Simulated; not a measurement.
The infrared spectrum computed for RbH (model cell, started as layered BN type), space group P6_3/mmc.

Level of theory: DFT PBEsol, scalar-relativistic, plane waves, PAW; PAW set soft_1. Run with cutoff 420 eV, 6×6×4 k-mesh, fixed occupations, PAW set soft 1. The PAW files were made for PBE and serve the other functionals too. The starting cell was built on a prototype and not taken from a measurement, so the phase need not exist.

Transverse modes. Lines of the infrared spectrum (strongest = 100):

| position (cm⁻¹) | label | relative intensity |
| --- | --- | --- |
| 55 | E2g | 0.0 |
| 86 | B1g | 0.0 |
| 441 | A2u | 63 |
| 513 | E1u | 100 |
| 524 | E2g | 0.0 |
| 568 | B1g | 0.0 |

**Question.** What are the main numbers here, and why do they look so?

The infrared spectrum is led by the line at 513 cm⁻¹ (E1u), followed by 441 (A2u). 4 atoms give 9 optical modes at Γ; symmetry groups them and decides which can show, and 2 distinct lines are stronger than 1 % of the strongest. The crystal has an inversion centre, so only odd (u) modes absorb infrared light.

Measured cost: 60 s on 4 threads of Intel Xeon Platinum 8488C (Sapphire Rapids), shared host (DFPT phonons and Raman tensors, PBEsol, RbH, 4 atoms, k-mesh 6×6×4, cutoff 420 eV).

[Hosts, paths, dates, database ids (printed as entryN), source tags and the programs' standing remarks are cut or masked in the printed files.]
